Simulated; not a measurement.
**GeCl2 (model cell, started as CdI2 type): phonons and vibrational spectra**

How does GeCl2 (model cell, started as CdI2 type) vibrate, and is this structure a minimum?

Program: an electronic-structure code. Level of theory: DFT PBEsol, scalar-relativistic, plane waves, PAW. Results are calculated unless marked as measured.

This is a report of a sequence of runs, with most program output left out.

The structure was built from a prototype and need not be the compound's stable phase.

**1. Set-up**

Symmetry: P-3m1, No. 164, trigonal system. The conventional cell has a = 3.930 Å, b = 3.930 Å, c = 6.366 Å, α = 90.00°, β = 90.00°, γ = 120.00°. Nearest to Ge lie 6 Cl at 2.77 Å. Nearest to Cl lie 3 Ge at 2.77 Å. Farther neighbours and most contacts between anions are not listed.

Coordinates:

```cif
data_structure
_symmetry_space_group_name_H-M 'P-3m1'
_symmetry_Int_Tables_number 164
_cell_length_a 3.9295
_cell_length_b 3.9295
_cell_length_c 6.3658
_cell_angle_alpha 90.000
_cell_angle_beta 90.000
_cell_angle_gamma 120.000
_cell_volume 85.13
loop_
_atom_site_label
_atom_site_type_symbol
_atom_site_symmetry_multiplicity
_atom_site_Wyckoff_symbol
_atom_site_fract_x
_atom_site_fract_y
_atom_site_fract_z
_atom_site_occupancy
Ge1 Ge 1 a 0.00000 0.00000 0.00000 1
Cl1 Cl 2 d 0.33333 0.66667 0.25000 1
```

**2. Rough relaxation**

A rough relaxation comes first, because large forces or stress need no tight tolerances yet.

Input file input.yaml:

```yaml
crystal:
  lattice:
    - [3.9295, 0.0, 0.0]
    - [-1.96475, 3.40305, 0.0]
    - [0.0, 0.0, 6.36579]
  atoms:
    - { symbol: Ge, position: [0.0, 0.0, 0.0] }
    - { symbol: Cl, position: [0.333333, 0.666667, 0.25] }
    - { symbol: Cl, position: [0.666667, 0.333333, 0.75] }
kpoints:
  mp_grid: { grid: [6, 6, 4] }
hamiltonian:
  xc: pbesol
scf:
  occupations: { method: gaussian, width: 0.1 }
output:
  forces: true
  stress: true
  eigenvalues: true
relax:
  adjacent_minimum: "off"
  f_tol: 0.05
  max_steps: 80
  cell: { stress_tol: 0.5 }
```

Run with:

```console
$ dft run input.yaml --threads 4 --pin off --max-ram 7168MiB --backend cpu --events-out ev --progress --plain --runs-dir out
```

The job ended after 2.9 s (4 threads of Arm Neoverse V1, shared host; peak memory 0.38 GiB; 10 s of CPU time).

Step by step:

```tsv
step	energy less that of the first step (eV)	largest force component (eV/Å)	pressure (GPa)	volume (Å³)
1	0.0000	0.7363	-3.87	85.13
2	-0.1157	0.2941	1.00	82.83
3	-0.1346	0.0119	-0.30	82.09
4*	-0.1344	0.0119	-0.30	82.09
```

Relaxation steps marked * repeat the geometry before them on a plane-wave basis chosen anew for their cell, so energy and pressure can jump there.

The run keeps the 12 symmetry operations that it works with, so distortions that break them were not tested.

```tsv
conventional cell, symmetrised	before	after	change
a (Å)	3.930	3.879	-1.3 %
b (Å)	3.930	3.879	-1.3 %
c (Å)	6.366	6.299	-1.0 %
volume (Å³/atom)	28.38	27.36	-3.6 %
```

The atoms that moved most (Å, as changes of fractional coordinates times the final cell):

```tsv
atom	dx	dy	dz	length
Cl2	0.000	0.000	-0.120	0.120
Cl3	0.000	0.000	0.120	0.120
```

The relaxed structure:

```
Ge Cl
1.0
     3.87907    0.00000    0.00000
    -1.93954    3.35937    0.00000
     0.00000    0.00000    6.29937
Ge Cl
1 2
Direct
  0.00000 0.00000 0.00000
  0.33333 0.66667 0.23101
  0.66667 0.33333 0.76899
```

This step gave:

| Item | Value |
| --- | --- |
| pressure | -0.3006 GPa |
| gap on the k-mesh | 2.312 eV |
| volume per atom | 27.36 Å³ |
| direct gap on mesh | 2.768 eV |

In this step the volume went from 28.38 to 27.36 Å³/atom.

**3. Relaxation**

The cell and atoms are relaxed, since residual forces and stress would shift the frequencies.

Input file input.yaml:

```yaml
crystal:
  lattice:
    - [3.8790710142, 0.0, 0.0]
    - [-1.9395355071, 3.3593740414, 0.0]
    - [0.0, 0.0, 6.2993688566]
  atoms:
    - { symbol: Ge, position: [0.0, 0.0, 0.0] }
    - { symbol: Cl, position: [0.3333333333, 0.6666666667, 0.2310143712] }
    - { symbol: Cl, position: [0.6666666667, 0.3333333333, 0.7689856288] }
kpoints:
  mp_grid: { grid: [9, 9, 4] }
hamiltonian:
  xc: pbesol
scf:
  occupations: { method: gaussian, width: 0.02 }
output:
  forces: true
  stress: true
  eigenvalues: true
  write_density: true
  write_potential: true
  elf: true
  volumetric_format: npy
relax:
  adjacent_minimum: "off"
  f_tol: 0.005
  max_steps: 80
  cell: { stress_tol: 0.05 }
```

Elapsed: 4.9 s, on 4 threads; peak memory 0.41 GiB.

The steps of the relaxation:

```tsv
step	energy less that of the first step (eV)	largest force component (eV/Å)	pressure (GPa)	volume (Å³)
1	0.0000	0.0122	-0.30	82.09
2	-0.0014	0.0008	-0.04	81.06
3	-0.0014	0.0011	-0.01	80.88
4*	-0.0013	0.0010	0.00	80.88
```

Relaxation steps marked * repeat the geometry before them on a plane-wave basis chosen anew for their cell, so energy and pressure can jump there.

Forces are held to the 12 operations that the run works with; a distortion that breaks them can't arise in this run.

```tsv
conventional cell, symmetrised	before	after	change
a (Å)	3.879	3.852	-0.7 %
b (Å)	3.879	3.852	-0.7 %
c (Å)	6.299	6.295	-0.1 %
volume (Å³/atom)	27.36	26.96	-1.5 %
```

The atoms that moved most (Å, as changes of fractional coordinates times the final cell):

```tsv
atom	dx	dy	dz	length
Cl2	0.000	0.000	0.014	0.014
Cl3	0.000	0.000	-0.014	0.014
```

The relaxed structure:

```xyz
3
Lattice="3.8518 0.0000 0.0000 -1.9259 3.3358 0.0000 0.0000 0.0000 6.2946" Properties=species:S:1:pos:R:3 pbc="T T T"
Ge    0.0000    0.0000    0.0000
Cl    0.0000    2.2238    1.4679
Cl    1.9259    1.1119    4.8268
```

Numbers from this step:

```yaml
pressure: -0.004986 GPa
gap_on_the_k_mesh: 2.354 eV
volume_per_atom: 26.96 Å³
direct_gap_on_mesh: 2.748 eV
```

Electrostatic potential energy in the ac plane at fractional y = 0.333, with atoms of Cl within 0.2 Å of it. With pseudopotentials it is smooth inside the atoms' cores, unlike the true potential.

Ten even steps from '_' (-42 eV) to '@' (9 eV), each cell a mean:
```
%%%%%%%%%%@@@@@@@@@@@@@@@@@@
%%%%%%%%%%@@@@%%%%##%%%%@@@@
@@@@@@@@@@@@%%**==::--++%%@@
@@@@@@@@@@@@##--______::**%%
@@@@@@@@@@%%##..________++%%
@@@@@@@@@@@@##::______..++%%
@@@@@@@@@@@@%%==..__..--##@@
@@@@@@@@@@@@@@%%**++++##%%@@
@@@@@@@@@@@@@@@@%%%%%%@@@@@@
@@@@@@@@@@@@@@@@@@@@@@@@@@@@
@@@@@@@@@@@@@@@@@@@@@@@@@@@@
@@@@@@@@@@@@@@@@@@@@@@@@@@@@
@@@@@@@@@@@@@@@@@@@@@@@@@@@@
@@@@@@@@@@@@@@@@@@@@@@@@@@@@
@@@@@@@@@@@@@@@@@@@@@@@@@@@@
@@@@@@@@@@@@@@@@@@@@@@@@@@@@
@@@@%%%%@@@@@@@@@@@@@@@@@@@@
@@@@%%%%@@@@@@@@@@@@@@@@@@@@
@@%%%%%%@@@@@@@@@@@@@@@@@@@@
@@%%%%%%%%@@@@@@@@@@@@@@@@@@
%%%%%%%%%%@@@@@@@@@@@@@@@@@@
%%%%##%%%%%%@@@@@@@@@@@@@@@@
```
Columns run along a (3.9 Å; values clipped at the 3rd and 97th percentile), rows up along c (6.3 Å). Atoms in or near the plane, at fractional coordinates: Cl at (0.67, 0.77).

ELF in the ac plane at fractional y = 0.333, with atoms of Cl within 0.2 Å of it. It is the smooth field of the valence electrons, not physical close to the nuclei.

Ten even steps from '_' (0.00) to '@' (0.89), each cell a mean:
```
::------::::::==**##**++--::
::::--::::::==##%%%%%%%%++--
::......::==##@@@@@@@@@@%%**
--..__..::**%%@@%%####@@@@##
++..____--##@@@@##--++%%@@%%
++..____--%%@@@@##++**@@@@%%
++..____--##@@@@@@@@@@@@@@%%
--______::**%%@@@@@@@@@@@@##
..______..==**%%@@@@@@%%##++
__________..::++**####++--..
______________..::--::..____
____....____________________
..------::..________________
==++****++--..____________::
**######**==::__________..--
**##%%####++--__________..==
**##%%##**++::__________..==
++**##**++==::__________..--
--==++++==::..____________::
::--------....____________..
::------::..______________..
::------::......::::::......
```
Columns run along a (3.9 Å), rows up along c (6.3 Å). Atoms in or near the plane, at fractional coordinates: Cl at (0.67, 0.77).

Valence density in the ac plane at fractional y = 0.333, with atoms of Cl within 0.2 Å of it. It is the smooth field of the valence electrons, not physical close to the nuclei.

Ten even steps from '0' (0.0 e/Å³) to '9' (1.7 e/Å³), each cell a mean:
```
01110001111100
00000112333211
00000125788631
00000138989952
00000149725962
00000149846962
00000126999841
00000013565420
00000001222100
00000000000000
00000000000000
00000000000000
00000000000000
00000000000000
00110000000000
11111000000000
11221000000000
11221000000000
11111000000000
11111000000000
01111000000000
11111000000000
```
Columns run along a (3.9 Å), rows up along c (6.3 Å). Atoms in or near the plane, at fractional coordinates: Cl at (0.67, 0.77).

In this step the volume went from 27.36 to 26.96 Å³/atom.

**4. Relaxing to small forces for the phonons**

Phonons need a cell at rest on their own settings, so the relaxation is repeated with tight tolerances on forces and stress, using the mesh and the filling of the phonon run that follows.

input.yaml, the sections that differ from step 3:

```yaml
crystal:
  lattice:
    - [3.8518011028, 0.0, 0.0]
    - [-1.9259005514, 3.3357576053, 0.0]
    - [0.0, 0.0, 6.2946130742]
  atoms:
    - { symbol: Ge, position: [0.0, 0.0, 0.0] }
    - { symbol: Cl, position: [0.3333333333, 0.6666666667, 0.2331927306] }
    - { symbol: Cl, position: [0.6666666667, 0.3333333333, 0.7668072694] }
scf:
  occupations: { method: fixed }
relax:
  adjacent_minimum: "off"
  f_tol: 0.001
  max_steps: 60
  cell: { stress_tol: 0.01 }
# kpoints, hamiltonian, output: as in step 3
```

Run time: 3.6 s. Hardware: 4 threads; peak memory 0.4 GiB.

Little changed from the start: no atom moved by 0.005 Å and no cell edge by 0.1 %.

This step gave:

| Item | Value |
| --- | --- |
| pressure | 0.001757 GPa |
| gap on the k-mesh | 2.352 eV |

ELF in the ac plane at fractional y = 0.000, with atoms of Ge within 0.2 Å of it. It is the smooth field of the valence electrons, not physical close to the nuclei.

Ten even steps from '_' (0.00) to '@' (0.77), each cell a mean:
```
__..==++--........::==++--..
::--++==--::::--::::--++++--
++++==----==****++----==++++
++==--::--**%%%%%%++--::--==
::::..::++%%@@@@@@##==::..::
____..::++%%@@@@@@##==..____
______::++%%@@@@@@##==..____
______..==**##%%##++--..____
________::--======--..______
____________________________
____________________________
____________________________
________..::::--::....______
______..--++####**++::..____
______::++##%%@@%%##==..____
______::++%%@@@@@@##==..____
......::++%%@@@@@@##==......
==--::::==##%%@@%%**--::--==
++++==----++**##**==----==++
====++==------==--::--==++==
__..==++--........::==++--..
::__--++==..____..::==++::__
```
Columns run along a (3.9 Å), rows up along c (6.3 Å). Atoms in or near the plane, at fractional coordinates: Ge at (0.00, 0.00).

Electrostatic potential energy in the ac plane at fractional y = 0.000, with atoms of Ge within 0.2 Å of it. With pseudopotentials it is smooth inside the atoms' cores, unlike the true potential.

Ten even steps from '0' (-35 eV) to '9' (9 eV), each cell a mean:
```
00157899987410
01368999988521
44688999998764
77889999999887
88999988999998
99999998999999
99999999999999
99999999999999
99999999999999
99999999999999
99999999999999
99999999999999
99999999999999
99999999999999
99999999999999
99999999999999
99999988999999
88899998999888
55788999998865
12478999998632
00258999987410
00147899987300
```
Columns run along a (3.9 Å; values clipped at the 3rd and 97th percentile), rows up along c (6.3 Å). Atoms in or near the plane, at fractional coordinates: Ge at (0.00, 0.00).

Valence density in the ac plane at fractional y = 0.000, with atoms of Ge within 0.2 Å of it. It is the smooth field of the valence electrons, not physical close to the nuclei.

Ten steps, logarithmic in the rise over the least value, from '0' (0 e/Å³) to '9' (45 e/Å³), each cell a mean:
```
87310000001247
54210000000124
21100000000011
00000001000000
00000011100000
00000011000000
00000000000000
00000000000000
00000000000000
00000000000000
00000000000000
00000000000000
00000000000000
00000000000000
00000000000000
00000001000000
00000011100000
00000011100000
11100000000011
33110000000123
86310000000147
98410000001258
```
Columns run along a (3.9 Å), rows up along c (6.3 Å). Atoms in or near the plane, at fractional coordinates: Ge at (0.00, 0.00).

The largest force component left is 0.76 meV/Å and the pressure is 0.002 GPa, within the tolerances set. The cell now holds 26.96 Å³/atom.

**5. Linear response at the zone centre**

The zone centre comes first: it holds the modes that light can see, as far as symmetry allows. The response to a homogeneous field gives the Born charges and the dielectric tensor, and its change with displacement the Raman tensors.

Input file input.yaml:

```yaml
crystal:
  lattice:
    - [3.8520090793, 0.0, 0.0]
    - [-1.9260045396, 3.3359377183, 0.0]
    - [0.0, 0.0, 6.293730571]
  atoms:
    - { symbol: Ge, position: [0.0, 0.0, 0.0] }
    - { symbol: Cl, position: [0.3333333333, 0.6666666667, 0.2331499214] }
    - { symbol: Cl, position: [0.6666666667, 0.3333333333, 0.7668500786] }
kpoints:
  mp_grid: { grid: [9, 9, 4] }
hamiltonian:
  xc: pbesol
scf:
  occupations: { method: fixed }
output:
  eigenvalues: true
phonons:
  method: dfpt
  dielectric: true
  rigid_motions: translations
  raman: true
```

Run time: 5.1 min. Hardware: 4 threads; peak memory 1.9 GiB; 20 min of CPU time.

This step gave:

| Quantity | Value |
| --- | --- |
| sum-rule residual before enforcement | 2.06e-4 eV/Å² |
| miss of the charge sum rule | 7.18e-4 e |
| estimated error of the dielectric tensor | 0.01334 |
| estimated error of the Born charges | 0.01485 e |
| point group | -3m |
| highest optical mode at the zone centre (no LO-TO term) | 238.6 cm⁻¹ |
| lowest optical zone-centre mode | 51.58 cm⁻¹ |
| mean high-frequency dielectric constant | 4.471 |
| largest Born charge (third of the trace) | 3.279 e |
| mean static dielectric constant | 81.25 |
| top of the zone-centre spectrum with the field | 258.7 cm⁻¹ |

Without the LO-TO term. Patterns of degenerate modes are one choice out of their space. Modes at Γ, with each element's share of the kinetic energy:

```tsv
mode	frequency (cm⁻¹)	symmetry	Ge %	Cl %
1	0.0	acoustic	51	49
2	0.0	acoustic	51	49
3	0.0	acoustic	51	49
4	51.6	Eu	49	51
5	51.6	Eu	49	51
6	159.1	Eg	0	100
7	159.1	Eg	0	100
8	197.1	A1g	0	100
9	238.6	A2u	49	51
```

Displacements in mode 4 (51.6 cm⁻¹), the largest set to 1:
```
Ge1  0.17  0.98  0.00
Cl2 -0.18 -1.00  0.00
Cl3 -0.18 -1.00  0.00
```

Displacements in mode 6 (159.1 cm⁻¹), the largest set to 1:
```
Ge1  0.00  0.00  0.00
Cl2 -0.09  1.00  0.00
Cl3  0.09 -1.00  0.00
```

Optical modes at the zone centre, without and with the macroscopic field of the longitudinal modes; each column is sorted by frequency, so a row need not hold one and the same mode. Modes with and without the field, by row:

```tsv
rank among optical modes	no field (cm⁻¹)	q along (1, 0, 0) (cm⁻¹)	q along (0, 0, 1) (cm⁻¹)
1	51.6	51.6	51.6
2	51.6	159.1	51.6
3	159.1	159.1	159.1
4	159.1	197.1	159.1
5	197.1	238.6	197.1
6	238.6	248.6	258.7
```

Born charge (rows field, columns displacement) (e), principal values of the symmetric part by kind of site:

```tsv
atom	atoms with these values	low	middle	high	mean
Ge1	1	1.34	4.25	4.25	3.28
Cl2	2	-2.12	-2.12	-0.67	-1.64
```

In full for Ge1:

```
4.25 0.00 0.00
0.00 4.25 0.00
0.00 0.00 1.34
```

High-frequency dielectric tensor:

```
5.17 0.00 0.00
0.00 5.17 0.00
0.00 0.00 3.08
```

Static dielectric tensor (ions relaxed, fixed cell):

```
120.1   0.0   0.0
  0.0 120.1   0.0
  0.0   0.0   3.6
```

Transverse modes. Infrared lines, with heights relative to the strongest:

```tsv
position (cm⁻¹)	label	relative intensity
52	Eu	100
159	Eg	0.0
197	A1g	0.0
239	A2u	5.0
```

Activity x (w_L - w)^4 (n + 1)/w, 532 nm, 300 K; modes without the macroscopic field alone. Raman lines, with heights relative to the strongest:

```tsv
position (cm⁻¹)	label	relative intensity
52	Eu	0.0
159	Eg	42
197	A1g	100
239	A2u	0.0
```

Before it was imposed, the acoustic sum rule was missed by 2.1e-4 eV/Å² and the charge sum rule by 7.2e-4 e. Small misses are needed for a sound result but don't prove that mesh and cutoff are converged. The lowest optical mode is real, 51.6 cm⁻¹.

**6. Response at finite wavevector**

Stability and thermal properties need the whole zone. Linear response on a 3×3×2 q mesh gives force constants as far as a supercell of that size would, and the tensors from the zone-centre run are typed in so that the long-range dipole term is interpolated apart.

input.yaml, the sections that differ from step 5:

```yaml
phonons:
  method: dfpt
  qmesh: [3, 3, 2]
  temperatures: { t_max: 1000, t_step: 50 }
  qpath:
    path:
      - [[0.0, 0.0, 0.0], [0.5, 0.0, 0.0], [0.33333333, 0.33333333, 0.0], [0.0, 0.0, 0.0], [0.0, 0.0, 0.5], [0.5, 0.0, 0.5], [0.33333333, 0.33333333, 0.5], [0.0, 0.0, 0.5]]
      - [[0.5, 0.0, 0.5], [0.5, 0.0, 0.0]]
      - [[0.33333333, 0.33333333, 0.5], [0.33333333, 0.33333333, 0.0]]
    npoints: 10
  non_analytic_term:
    high_frequency_dielectric_tensor: [[5.1691, 0.0, 0.0], [0.0, 5.1691, 0.0], [0.0, 0.0, 3.075]]
    born_effective_charges:
      - { species: Ge, tensor: [[4.2456, 0.0, 0.0], [0.0, 4.2456, 0.0], [0.0, 0.0, 1.345]] }
      - { species: Cl, tensor: [[-2.1228, 0.0, 0.0], [0.0, -2.1228, 0.0], [0.0, 0.0, -0.6725]] }
      - { species: Cl, tensor: [[-2.1228, 0.0, 0.0], [0.0, -2.1228, 0.0], [0.0, 0.0, -0.6725]] }
    source: "zone-centre run at this cell"
# crystal, kpoints, hamiltonian, scf, output: as in step 5
```

The job ended after 2.3 min (4 threads; peak memory 0.9 GiB; 8.8 min of CPU time).

This step gave:

| Quantity | Value |
| --- | --- |
| sum-rule residual before enforcement | 5.54e-5 eV/Å² |
| lowest frequency on the path | -88.88 cm⁻¹ |
| highest frequency on the path or at a solved wavevector | 259.2 cm⁻¹ |
| lowest mode on the q mesh (acoustic modes at Γ apart) | -79.92 cm⁻¹ |

Frequencies (cm⁻¹) solved at each irreducible wavevector; negative means imaginary. Frequencies by wavevector, by row:

```tsv
q in reciprocal lattice units	star	mode 1	mode 2	mode 3	mode 4	mode 5	mode 6	mode 7	mode 8	mode 9
0 0 0	1	0	0	0	51.6	51.6	159.1	159.1	197.1	238.6
0 0 -0.5	1	9.3	9.3	18.2	55.3	55.3	158.4	158.4	195.7	259.2
0 0.3333 0	6	-37.6	15.1	62.2	76	98.6	150.6	182.2	192.7	234.9
0 0.3333 -0.5	6	-40.9	10.6	62	77.2	97.6	151	184.5	192.7	225.7
0.3333 0.3333 0	2	-79.9	63.3	100.5	100.5	121.3	121.3	181.2	181.2	195.2
0.3333 0.3333 -0.5	2	-77.5	64.5	102.6	102.6	122.6	122.6	181.4	181.4	194.7
```

[end of part 1 of 2]

[Logs are printed without paths, hosts, clocks, repeated set-up lines and the standing remarks that a program may print on its own settings, such as how far it seeks lower states.]

[Hosts, paths, dates, database ids (printed as entryN), source tags and the programs' standing remarks are cut or masked in the printed files.]
